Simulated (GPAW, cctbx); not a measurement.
## By hand: from a DFT structure factor to an extinction distance in Mn3PdN

Mn3PdN, Pm-3m (no. 221), a = 3.9390 Å, b = 3.9390 Å, c = 3.9390 Å, α = 90.00°, β = 90.00°, γ = 90.00°.

```
atom  mult.    x    y    z
 Pd1      1    0    0    0
 Mn1      3    0  1/2  1/2
  N1      1  1/2  1/2  1/2
```

The structure was built from the perovskite structure type, with a starting volume within about 10 % of a database entry's, and then relaxed; it need not be the stable form.

A DFT run (GPAW, PBE, 550 eV, 6×6×6 k-points, Fermi–Dirac width 0.1 eV, spin-polarised) gives the static X-ray structure factor of 011 as 23.545 e for the conventional cell; superposed free atoms give 23.674 e. **Problem.** Find the Fourier component V of the crystal potential and the two-beam extinction distance at 120 kV in both cases.

**1. Geometry**

The cell volume is Ω = 61.12 Å³ and d(011) = 2.7853 Å, so g = 1/d = 0.3590 Å⁻¹.

**2. The nuclei**

Electrons feel nuclei as well as electrons, so the nuclear charges are summed with the same phases.

Phase sums Σ exp(2πi h·x), turned so that the total is real and positive: Pd +1.000, Mn -1.000, N +1.000. Then F_Z = 46 × (+1.000) + 25 × (-1.000) + 7 × (+1.000) = 28.00 e. The electron term has the same sign for this reflection.

**3. Mott–Bethe**

Poisson's equation, term by term, gives V = (e/4πε₀)(F_Z − F)/(πΩg²), with e/4πε₀ = 14.3996 V Å.

The prefactor is 14.3996 × 2.7853²/(π × 61.12) = 0.58182 V per electron. Free atoms: (28.00 − 23.674) × 0.58182 = 2.517 V. Crystal: (28.00 − 23.545) × 0.58182 = 2.592 V. F changes by -0.54 % and V by +3.0 %: the same 0.13 e is measured against F_Z − F = 4.3 e in place of F = 23.7 e.

**4. Extinction distance**

In the two-beam case ξ = 1/(λU) with U = 2γm₀eV/h², that is ξ = 150.41 V Å²/(γλV).

At 120 kV, λ = 0.03349 Å and γ = 1.2348. Free atoms: ξ = 1445 Å. Crystal: ξ = 1403 Å. The thickness fringes go as sin²(πt/ξ), so the two patterns slip by a quarter of a period when t|1/ξ₁ − 1/ξ₀| = 1/4, at t ≈ 1211 nm, thicker than usual samples. Thermal motion, absorption and many-beam coupling, left out here, change a real pattern.

**5. Answer**

V(011) is 2.59 V against 2.52 V, and ξ is 1403 against 1445 Å. Limits: static atoms, two beams; a ferromagnetic start is the only order tried, and the real ground state may be antiferromagnetic or insulating; no Hubbard U on Mn.

What the underlying runs cost (Mn3PdN), on shared hosts:

| program | run | level | atoms | k-mesh | cutoff | hardware | wall time |
| --- | --- | --- | --- | --- | --- | --- | --- |
| GPAW | relaxation | PBE, spin-polarised | 5 | 5×5×5 | 900 eV | 4 MPI ranks of Intel Xeon Platinum 8581C at 2.10GHz (Emerald Rapids) | 68 s |
| GPAW | SCF and density | PBE, spin-polarised | 5 | 6×6×6 | 550 eV | 4 MPI ranks of Intel Xeon Platinum 8581C at 2.10GHz (Emerald Rapids) | 27 s |
| cctbx | structure factors | – | – | – | – | 1 thread of Intel Xeon Platinum 8581C at 2.10GHz (Emerald Rapids) | 0.24 s |

Each time is that of one step. Some steps read the files of earlier runs, which need not all be listed here.

[Outputs are excerpts: Python notices, other lines and further rows are left out; steps that failed or that the build refused (PBEsol, TPSS) are not shown.]

[Logs are printed without paths, hosts, clocks, repeated set-up lines and the standing remarks that a program may print on its own settings, such as how far it seeks lower states.]
